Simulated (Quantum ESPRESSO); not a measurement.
# ZnO (zincite): Raman and infrared activity, part 2 of 3

Aim: Raman and infrared lines of ZnO (zincite).

Quantum ESPRESSO 8.0 development, patched; DFT LDA, scalar-relativistic, plane waves, PseudoDojo norm-conserving pseudopotentials.

So far. Step 2 (A probe with smearing): A gap of 0.79 eV opens on this mesh, so the crystal is taken as an insulator; the start stands at -7.5 GPa. Step 4 (Ground state): The cell stands at -0.030 GPa, close enough for phonons. The relaxed cell has a = 3.184, c = 5.147 Å (conventional setting).

## 5. Zone-centre response

At q = 0 one unit cell holds all displacements; symmetry groups them into irreducible representations that are solved one by one. The response to a field gives ε∞ and the Born charges, which polar modes need. Third-order response adds the Raman tensors.

Contents of ph.in:

```
phonons
 &inputph
    prefix='x',
    outdir='./tmp',
    fildyn='g.dyn',
    tr2_ph=1.0d-18,
    epsil=.true.,
    lraman=.true.,
    elop=.true.,
 /
0.000000000000 0.000000000000 0.000000000000
```

Launch:

```bash
$ OMP_NUM_THREADS=1 mpirun -n 4 ph.x -nk 4 -in ph.in > ph.out
```

What it wrote:

```text
[banners, grids, parts of the stress and lines that vanish by symmetry left out]
[banner, memory and clock lines left out]
Program PHONON v.8.0dev

[...]
(   1q-points):
[...]
Exchange-correlation= PW
                           (   1   4   0   0   0   0   0)
[...]
kinetic-energy cut-off    =      84.0000  Ry
     charge density cut-off    =     336.0000  Ry
     convergence threshold     =      1.0E-18
[...]
Exchange-correlation= PW
                           (   1   4   0   0   0   0   0)
[...]
q = (   0.0000000   0.0000000   0.0000000 )
     13 Sym.Ops. (with q -> -q+G )
     G cutoff =  308.1311  (  31887 G-vectors)     FFT grid: ( 36, 36, 60)
     number of k points=    48
[...]
Mode symmetry, C_6v (6mm)  point group:
[...]
Dielectric constant
[...]
End of electric fields calculation
          Dielectric constant in cartesian axis
          (       5.451437492      -0.000000001       0.000000000 )
          (      -0.000000001       5.451437494       0.000000000 )
          (       0.000000000      -0.000000000       5.322172951 )
          Effective charges (d Force / dE) in cartesian axis without acoustic sum rule applied (asr)
           atom    1  Zn    Mean Z*:        2.11215
      Ex  (        2.09508        0.00000        0.00000 )
      Ey  (        0.00000        2.09508        0.00000 )
      Ez  (       -0.00000        0.00000        2.14628 )
           atom    2  Zn    Mean Z*:        2.11215
      Ex  (        2.09508        0.00000       -0.00000 )
      Ey  (        0.00000        2.09508       -0.00000 )
      Ez  (        0.00000        0.00000        2.14628 )
           atom    3  O     Mean Z*:       -2.11857
      Ex  (       -2.10254        0.00000        0.00000 )
      Ey  (        0.00000       -2.10254        0.00000 )
      Ez  (        0.00000       -0.00000       -2.15064 )
           atom    4  O     Mean Z*:       -2.11857
      Ex  (       -2.10254        0.00000        0.00000 )
      Ey  (        0.00000       -2.10254        0.00000 )
      Ez  (        0.00000       -0.00000       -2.15064 )
          Effective charges Sum: Mean:       -0.01285
[...]
Effective charges (d Force / dE) in cartesian axis with asr applied:
           atom    1  Zn    Mean Z*:        2.11536
[...]
atom    2  Zn    Mean Z*:        2.11536
[...]
atom    3  O     Mean Z*:       -2.11536
[...]
atom    4  O     Mean Z*:       -2.11536
[...]
Dielectric constant from finite-differences
          (       5.450727970      -0.000000001       0.000000000 )
          (      -0.000000001       5.450727972       0.000000000 )
          (       0.000000000       0.000000000       5.320948549 )
[...]
(       0.000000000       0.000000000      48.891060537 )
          (       0.000000000       0.000000000      -0.000000009 )
          (      48.891060537      -0.000000009       0.000000000 )
          (       0.000000000       0.000000000      -0.000000009 )
          (       0.000000000       0.000000000      48.891060563 )
          (      -0.000000009      48.891060563      -0.000000000 )
          (      48.891060537      -0.000000009       0.000000000 )
          (      -0.000000009      48.891060563      -0.000000000 )
[...]
(      -0.000000000      -0.046392000      -0.021434935 )
          (       0.000000000      -0.021434935       0.000000000 )
          (      -0.024188431       0.000000000       0.000000000 )
          (       0.000000000      -0.024188431       0.000000000 )
          (       0.000000000       0.000000000      -0.144805443 )
[...]
Representation #   1 mode #   1
[...]
End of self-consistent calculation
     Convergence has been achieved
     Representation #   2 mode #   2
[...]
End of self-consistent calculation
     Convergence has been achieved
     Representation #   3 mode #   3
[...]
End of self-consistent calculation
     Convergence has been achieved
     Representation #   4 mode #   4
[...]
End of self-consistent calculation
     Convergence has been achieved
     Representation #   5 modes #   5   6
[...]
End of self-consistent calculation
     Convergence has been achieved
     Representation #   6 modes #   7   8
[...]
End of self-consistent calculation
     Convergence has been achieved
     Representation #   7 modes #   9  10
[...]
End of self-consistent calculation
     Convergence has been achieved
     Representation #   8 modes #  11  12
[...]
End of self-consistent calculation
     Convergence has been achieved
[...]
Dielectric constant in cartesian axis
          (       5.451437492      -0.000000001       0.000000000 )
          (      -0.000000001       5.451437494       0.000000000 )
          (       0.000000000      -0.000000000       5.322172951 )
          Effective charges (d Force / dE) in cartesian axis without acoustic sum rule applied (asr)
           atom    1  Zn    Mean Z*:        2.11215
      Ex  (        2.09508        0.00000        0.00000 )
      Ey  (        0.00000        2.09508        0.00000 )
      Ez  (       -0.00000        0.00000        2.14628 )
           atom    2  Zn    Mean Z*:        2.11215
      Ex  (        2.09508        0.00000       -0.00000 )
      Ey  (        0.00000        2.09508       -0.00000 )
      Ez  (        0.00000        0.00000        2.14628 )
           atom    3  O     Mean Z*:       -2.11857
      Ex  (       -2.10254        0.00000        0.00000 )
      Ey  (        0.00000       -2.10254        0.00000 )
      Ez  (        0.00000       -0.00000       -2.15064 )
           atom    4  O     Mean Z*:       -2.11857
      Ex  (       -2.10254        0.00000        0.00000 )
      Ey  (        0.00000       -2.10254        0.00000 )
      Ez  (        0.00000       -0.00000       -2.15064 )
          Effective charges Sum: Mean:       -0.01285
[...]
Effective charges (d Force / dE) in cartesian axis with asr applied:
           atom    1  Zn    Mean Z*:        2.11536
[...]
atom    2  Zn    Mean Z*:        2.11536
[...]
atom    3  O     Mean Z*:       -2.11536
[...]
atom    4  O     Mean Z*:       -2.11536
[...]
q = (    0.000000000   0.000000000   0.000000000 )
[...]
freq (    1) =      -0.091897 [THz] =      -3.065366 [cm-1]
     freq (    2) =      -0.041438 [THz] =      -1.382220 [cm-1]
     freq (    3) =      -0.041438 [THz] =      -1.382220 [cm-1]
     freq (    4) =       2.719022 [THz] =      90.696817 [cm-1]
     freq (    5) =       2.719022 [THz] =      90.696817 [cm-1]
     freq (    6) =       7.861148 [THz] =     262.219661 [cm-1]
     freq (    7) =      11.810248 [THz] =     393.947465 [cm-1]
     freq (    8) =      12.370611 [THz] =     412.639173 [cm-1]
     freq (    9) =      12.370611 [THz] =     412.639173 [cm-1]
     freq (   10) =      13.334865 [THz] =     444.803211 [cm-1]
     freq (   11) =      13.334865 [THz] =     444.803211 [cm-1]
     freq (   12) =      16.695636 [THz] =     556.906469 [cm-1]
[...]
Mode symmetry, C_6v (6mm)  point group:
     freq (   1-   1) =         -3.1  [cm-1]   --> A_1             I+R
     freq (   2-   3) =         -1.4  [cm-1]   --> E_1             I+R
     freq (   4-   5) =         90.7  [cm-1]   --> E_2             R
     freq (   6-   6) =        262.2  [cm-1]   --> B_1
     freq (   7-   7) =        393.9  [cm-1]   --> A_1             I+R
     freq (   8-   9) =        412.6  [cm-1]   --> E_1             I+R
     freq (  10-  11) =        444.8  [cm-1]   --> E_2             R
     freq (  12-  12) =        556.9  [cm-1]   --> B_1
```

It took 46 min on 4 MPI ranks of Arm Neoverse V2, shared host.

Read from the output:

```
miss of the charge sum rule                                       : 0.01492 e
largest acoustic frequency at the zone centre before the sum rule : -3.07 cm⁻¹
highest optical zone-centre mode (no LO-TO term)                  : 556.9 cm⁻¹
lowest optical zone-centre mode                                   : 90.7 cm⁻¹
mean high-frequency dielectric constant                           : 5.408
largest Born charge in size (third of the trace)                  : 2.119 e
```

Born charge (rows field, columns displacement), before the sum rule (e), principal values of the symmetric part by kind of site:

```
atom  atoms with these values    low  middle   high   mean
 Zn1                        2   2.10    2.10   2.15   2.11
  O3                        2  -2.15   -2.10  -2.10  -2.12
```

In full for Zn1:

```
2.10 0.00 0.00
0.00 2.10 0.00
0.00 0.00 2.15
```

High-frequency dielectric tensor:

```
5.45 0.00 0.00
0.00 5.45 0.00
0.00 0.00 5.32
```

The acoustic modes at Γ come out as far as 3.1 cm⁻¹ from zero, where they should vanish, a small numerical error; the Born charges miss their sum rule by 0.015 e, which is good.

## 6. Zone-centre analysis

A rigid shift of the crystal must cost nothing, but grids and finite bases break this; the acoustic sum rule is imposed before the matrix is diagonalised again. With Born charges the intensities follow, and the static dielectric tensor.

Contents of dynmat.in:

```
 &input
    fildyn='g.dyn',
    asr='crystal',
    fileig='dynmat.eig',
    lperm=.true.,
 /
```

Launch:

```bash
$ dynmat.x -in dynmat.in > dynmat.out
```

What it wrote:

```text
[banner, memory and clock lines left out]
Program DYNMAT v.8.0dev

     Reading Dynamical Matrix from file g.dyn
     ...Force constants read
     ...epsilon and Z* read
     ...Raman cross sections read
     Acoustic Sum Rule: || Z*(ASR) - Z*(orig)|| =    1.141543E-02
     Acoustic Sum Rule: ||dyn(ASR) - dyn(orig)||=    7.135621E-05
     A direction for q was not specified:TO-LO splitting will be absent

     Polarizability (A^3 units)
     multiply by 0.404949 for Clausius-Mossotti correction (not under assume_isolated = 'mt')
        16.006426   -0.000000    0.000000
        -0.000000   16.006426   -0.000000
         0.000000    0.000000   15.541618

     IR activities are in (D/A)^2/amu units
     Raman activities are in A^4/amu units
     multiply Raman by 0.026891 for Clausius-Mossotti correction (not under assume_isolated = 'mt')

# mode   [cm-1]    [THz]      IR          Raman   depol.fact
    1      0.00    0.0000    0.0000         0.0116    0.7496
    2      0.00    0.0000    0.0000         0.0122    0.6837
    3      0.00    0.0000    0.0000         0.0469    0.0825
    4     90.70    2.7190    0.0000         0.6159    0.7500
    5     90.70    2.7190    0.0000         0.6159    0.7500
    6    262.22    7.8611    0.0000         0.0000    0.2418
    7    393.92   11.8095   16.5702         2.2336    0.1442
    8    412.63   12.3704   15.8132         0.0441    0.7500
    9    412.63   12.3704   15.8132         0.0441    0.7500
   10    444.80   13.3349    0.0000         0.0512    0.7500
   11    444.80   13.3349    0.0000         0.0512    0.7500
   12    556.91   16.6956    0.0000         0.0000    0.1514

Electronic dielectric permittivity tensor (relative, adimensional)
         5.451437   -0.000000    0.000000
        -0.000000    5.451437   -0.000000
         0.000000    0.000000    5.322173

 ... with zone-center polar mode contributions
         9.835171    0.000000   -0.000000
         0.000000    9.835171   -0.000000
        -0.000000   -0.000000   10.362503

)
[end of the log left out, with the tail of the file of modes that dynmat.x writes under the same name]
```

It took 0.47 s on 1 thread.

This step gave:

```
mean static dielectric constant : 10.01
```

Unit eigenvectors of the mass-weighted matrix after the sum rule; no LO-TO term. Modes at Γ, with each element's share of the kinetic energy:

```
mode  frequency (cm⁻¹)  symmetry  Zn %  O %
   1               0.0  acoustic    80   20
   2               0.0  acoustic    80   20
   3               0.0  acoustic    80   20
   4              90.7        E2    85   15
   5              90.7        E2    85   15
   6             262.2        B1    98    2
   7             393.9        A1    20   80
   8             412.6        E1    20   80
   9             412.6        E1    20   80
  10             444.8        E2    15   85
  11             444.8        E2    15   85
  12             556.9        B1     2   98
```

Displacements in mode 4 (90.7 cm⁻¹), the largest set to 1:
```
Zn1  0.00  1.00  0.00
Zn2  0.00 -1.00  0.00
O3   0.00  0.84  0.00
O4   0.00 -0.84  0.00
```

Displacements in mode 9 (412.6 cm⁻¹), the largest set to 1:
```
Zn1 -0.13 -0.24  0.00
Zn2 -0.13 -0.24  0.00
O3   0.52  1.00  0.00
O4   0.52  1.00  0.00
```

Degenerate modes summed, no LO-TO term. Lines of the infrared spectrum (strongest = 100):

```
position (cm⁻¹)  lines merged  label  IR intensity, relative
             91             2     E2                     0.0
            262             1     B1                     0.0
            394             1     A1                      52
            413             2     E1                     100
            445             2     E2                     0.0
            557             1     B1                     0.0
```

Degenerate modes summed. Raman lines, with heights relative to the strongest:

```
position (cm⁻¹)  lines merged  label  Raman activity, relative
             91             2     E2                        55
            262             1     B1                       0.0
            394             1     A1                       100
            413             2     E1                       3.9
            445             2     E2                       4.6
            557             1     B1                       0.0
```

Static dielectric tensor (ions relaxed, fixed cell):

```
 9.84  0.00  0.00
 0.00  9.84  0.00
 0.00  0.00 10.36
```

The rule moves no optical mode by more than 0.1 cm⁻¹.

## 7. Sum rules set otherwise: a sum rule for molecules or wires on a crystal

This rule also removes rotations, which suits wires and not a crystal; it is tried to see the harm.

Contents of dynmat.in:

```
 &input
    fildyn='g.dyn',
    asr='one-dim',
    fileig='dynmat.eig',
    lperm=.true.,
 /
```

Launch:

```bash
$ dynmat.x -in dynmat.in > dynmat.out
```

What it wrote:

```text
[banner, memory and clock lines left out]
Program DYNMAT v.8.0dev

     Reading Dynamical Matrix from file g.dyn
     ...Force constants read
     ...epsilon and Z* read
     ...Raman cross sections read
asr rotation axis in 1D system=    3
     For the rotational sum rules    1 atoms are taken in another cell, next to their neighbours
     Acoustic Sum Rule: || Z*(ASR) - Z*(orig)|| =    1.141543E-02
     Acoustic Sum Rule: ||dyn(ASR) - dyn(orig)||=    2.990578E-01
     Message from routine dynmat:
     WARNING: the charges keep any dipole. Ignore the strengths of the modes set to zero; with q typed a rigid rotation may get a frequency
     A direction for q was not specified:TO-LO splitting will be absent

     Polarizability (A^3 units)
     multiply by 0.404949 for Clausius-Mossotti correction (not under assume_isolated = 'mt')
        16.006426   -0.000000    0.000000
        -0.000000   16.006426   -0.000000
         0.000000    0.000000   15.541618

     IR activities are in (D/A)^2/amu units
     Raman activities are in A^4/amu units
     multiply Raman by 0.026891 for Clausius-Mossotti correction (not under assume_isolated = 'mt')

# mode   [cm-1]    [THz]      IR          Raman   depol.fact
    1     -0.00   -0.0000    0.0724         0.0158    0.6846
    2     -0.00   -0.0000    2.4820         0.1710    0.7451
    3      0.00    0.0000    1.0958         0.1081    0.5607
    4      0.00    0.0000    1.4338         0.1339    0.5716
    5     93.24    2.7953    0.2604         0.6280    0.7500
    6    238.32    7.1446    6.7426         0.2484    0.7500
    7    262.22    7.8611    0.0000         0.0000    0.3425
    8    393.92   11.8095   16.5702         2.2336    0.1442
    9    412.63   12.3704   15.8132         0.0441    0.7500
   10    436.66   13.0908    3.6185         0.0496    0.7500
   11    465.09   13.9429    0.1077         0.0939    0.7500
   12    556.91   16.6956    0.0000         0.0000    0.7500

Electronic dielectric permittivity tensor (relative, adimensional)
         5.451437   -0.000000    0.000000
        -0.000000    5.451437   -0.000000
         0.000000    0.000000    5.322173

 ... with zone-center polar mode contributions
         9.835171    0.000000    0.000000
         0.000000   13.388122   -0.000000
         0.000000   -0.000000   10.362503

[end of the log left out, with the tail of the file of modes that dynmat.x writes under the same name]
```

Wall time 0.47 s (1 thread).

The program raised no error, yet the settings are not those of a careful run.

The fault: a sum rule for molecules or wires on a crystal; 1 optical mode is projected out to zero frequency, as if it were a rotation, and the static dielectric tensor is spoilt.

For a crystal the rule has to be 'simple' or 'crystal'.

Zone-centre frequencies as printed; negative means imaginary. Modes:

```
mode  frequency (cm⁻¹)
   1                 0
   2                 0
   3                 0
   4                 0
   5             93.24
   6             238.3
   7             262.2
   8             393.9
   9             412.6
  10             436.7
  11             465.1
  12             556.9
```

## 8. Sum rules set otherwise (asr no)

Without the rule the raw error of the acoustic modes shows.

Contents of dynmat.in:

```
 &input
    fildyn='g.dyn',
    asr='no',
    fileig='dynmat.eig',
    lperm=.true.,
 /
```

Launch:

```bash
$ dynmat.x -in dynmat.in > dynmat.out
```

What it wrote:

```text
[banner, memory and clock lines left out]
Program DYNMAT v.8.0dev

     Reading Dynamical Matrix from file g.dyn
     ...Force constants read
     ...epsilon and Z* read
     ...Raman cross sections read
     A direction for q was not specified:TO-LO splitting will be absent

     Polarizability (A^3 units)
     multiply by 0.404949 for Clausius-Mossotti correction (not under assume_isolated = 'mt')
        16.006426   -0.000000    0.000000
        -0.000000   16.006426   -0.000000
         0.000000    0.000000   15.541618

     IR activities are in (D/A)^2/amu units
     Raman activities are in A^4/amu units
     multiply Raman by 0.026891 for Clausius-Mossotti correction (not under assume_isolated = 'mt')

# mode   [cm-1]    [THz]      IR          Raman   depol.fact
    1     -3.07   -0.0919    0.0000         0.0475    0.0807
    2     -1.38   -0.0414    0.0000         0.0116    0.7500
    3     -1.38   -0.0414    0.0000         0.0116    0.7500
    4     90.70    2.7190    0.0000         0.6159    0.7500
    5     90.70    2.7190    0.0000         0.6159    0.7500
    6    262.22    7.8611    0.0000         0.0000    0.1293
    7    393.95   11.8102   16.5906         2.2336    0.1442
    8    412.64   12.3706   15.8473         0.0441    0.7500
    9    412.64   12.3706   15.8473         0.0441    0.7500
   10    444.80   13.3349    0.0000         0.0512    0.7500
   11    444.80   13.3349    0.0000         0.0512    0.7500
   12    556.91   16.6956    0.0000         0.0000    0.1862

Electronic dielectric permittivity tensor (relative, adimensional)
         5.451437   -0.000000    0.000000
        -0.000000    5.451437   -0.000000
         0.000000    0.000000    5.322173

 ... with zone-center polar mode contributions
         9.844461   -0.000000    0.000000
        -0.000000    9.844461    0.000000
         0.000000    0.000000   10.368037

[end of the log left out, with the tail of the file of modes that dynmat.x writes under the same name]
```

Wall time 0.46 s (1 thread).

Numbers from this step:

* mean static dielectric constant: 10.02

Zone-centre frequencies as printed; negative means imaginary. Modes:

```
mode  frequency (cm⁻¹)
   1             -3.07
   2             -1.38
   3             -1.38
   4              90.7
   5              90.7
   6             262.2
   7             393.9
   8             412.6
   9             412.6
  10             444.8
  11             444.8
  12             556.9
```

Against the first rule no mode moves by more than 3.1 cm⁻¹.

(Continued in part 3 of 3.)

[Host names and launcher messages were left out of these logs when they were recorded.]

[Logs are printed without paths, hosts, clocks, repeated set-up lines and the standing remarks that a program may print on its own settings, such as how far it seeks lower states.]

[Hosts, paths, dates, database ids (printed as entryN), source tags and the programs' standing remarks are cut or masked in the printed files.]
